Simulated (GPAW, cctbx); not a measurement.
# By hand: from a DFT structure factor to an extinction distance in SbPd

SbPd, P6_3/mmc (no. 194), a = 3.4399 Å, b = 3.4399 Å, c = 8.0091 Å, α = 90.00°, β = 90.00°, γ = 120.00°.

```
atom  mult.    x    y    z
 Sb1      2    0    0    0
 Pd1      2  1/3  2/3  1/4
```

The structure was built from the NiAs structure type, with a starting volume within about 10 % of a database entry's, and then relaxed; it need not be the stable form.

A DFT run (GPAW, PBE, 450 eV, 8×8×3 k-points (along the axes of the calculation cell), Fermi–Dirac width 0.1 eV) gives the static X-ray structure factor of 002 as 8.161 e for the conventional cell; superposed free atoms give 7.917 e. **Problem.** Find the Fourier component V of the crystal potential and the two-beam extinction distance at 300 kV in both cases, then the holographic phase shift per nanometre.

**1. Geometry**

The cell volume is Ω = 82.07 Å³ and d(002) = 4.0046 Å, so g = 1/d = 0.2497 Å⁻¹.

**2. The nuclei**

Electrons feel nuclei as well as electrons, so the nuclear charges are summed with the same phases.

Phase sums Σ exp(2πi h·x), turned so that the total is real and positive: Sb +2.000, Pd -2.000. Then F_Z = 51 × (+2.000) + 46 × (-2.000) = 10.00 e. The electron term has the same sign for this reflection.

**3. Mott–Bethe**

Poisson's equation, term by term, gives V = (e/4πε₀)(F_Z − F)/(πΩg²), with e/4πε₀ = 14.3996 V Å.

The prefactor is 14.3996 × 4.0046²/(π × 82.07) = 0.89562 V per electron. Free atoms: (10.00 − 7.917) × 0.89562 = 1.866 V. Crystal: (10.00 − 8.161) × 0.89562 = 1.647 V. F changes by +3.08 % and V by -11.7 %: the same 0.24 e is measured against F_Z − F = 2.1 e in place of F = 7.9 e.

**4. Extinction distance**

In the two-beam case ξ = 1/(λU) with U = 2γm₀eV/h², that is ξ = 150.41 V Å²/(γλV).

At 300 kV, λ = 0.01969 Å and γ = 1.5871. Free atoms: ξ = 2580 Å. Crystal: ξ = 2923 Å. The thickness fringes go as sin²(πt/ξ), so the two patterns slip by a quarter of a period when t|1/ξ₁ − 1/ξ₀| = 1/4, at t ≈ 551 nm. Thermal motion, absorption and many-beam coupling, left out here, change a real pattern.

**5. Phase shift**

A slab run (normal [001], unrelaxed) gives a mean inner potential of 21.58 V; free atoms give 22.11 V. The phase shift is φ = C_E V₀ t, with C_E = (2π/λE)(E + m₀c²)/(E + 2m₀c²).

C_E = 6.526 × 10⁻³ rad/(V nm). The shift is 0.1408 rad/nm in the crystal and 0.1443 rad/nm for free atoms. A sample 50 nm thick gives φ = 7.04 rad; read with the free-atom value it would seem 48.8 nm thick.

**6. Answer**

V(002) is 1.65 V against 1.87 V, and ξ is 2923 against 2580 Å. The phase shift is 0.141 rad/nm, and free atoms would misjudge a thickness by -2 %. Limits: static atoms, two beams.

Wall times in the study that this comes from, which may hold more runs than are used here (SbPd), on shared hosts:

| program | run | level | atoms | k-mesh | cutoff | hardware | wall time |
| --- | --- | --- | --- | --- | --- | --- | --- |
| GPAW | relaxation | PBE | 4 | 6×6×3 | 570 eV | 4 MPI ranks of Arm Neoverse N1 | 5.4 min |
| GPAW | SCF and density | PBE | 4 | 8×8×3 | 450 eV | 4 MPI ranks of Arm Neoverse N1 | 27 s |
| cctbx | structure factors | – | – | – | – | 1 thread of Arm Neoverse N1 | 0.48 s |
| GPAW | slab of the crystal | PBE | – | 5×3×1 | 450 eV | 4 MPI ranks of Arm Neoverse N1 | 8.3 min |

Each time is that of one step. Some steps read the files of earlier runs, which need not all be listed here.

[Outputs are excerpts: Python notices, other lines and further rows are left out; steps that failed or that the build refused (PBEsol, TPSS) are not shown.]

[Logs are printed without paths, hosts, clocks, repeated set-up lines and the standing remarks that a program may print on its own settings, such as how far it seeks lower states.]
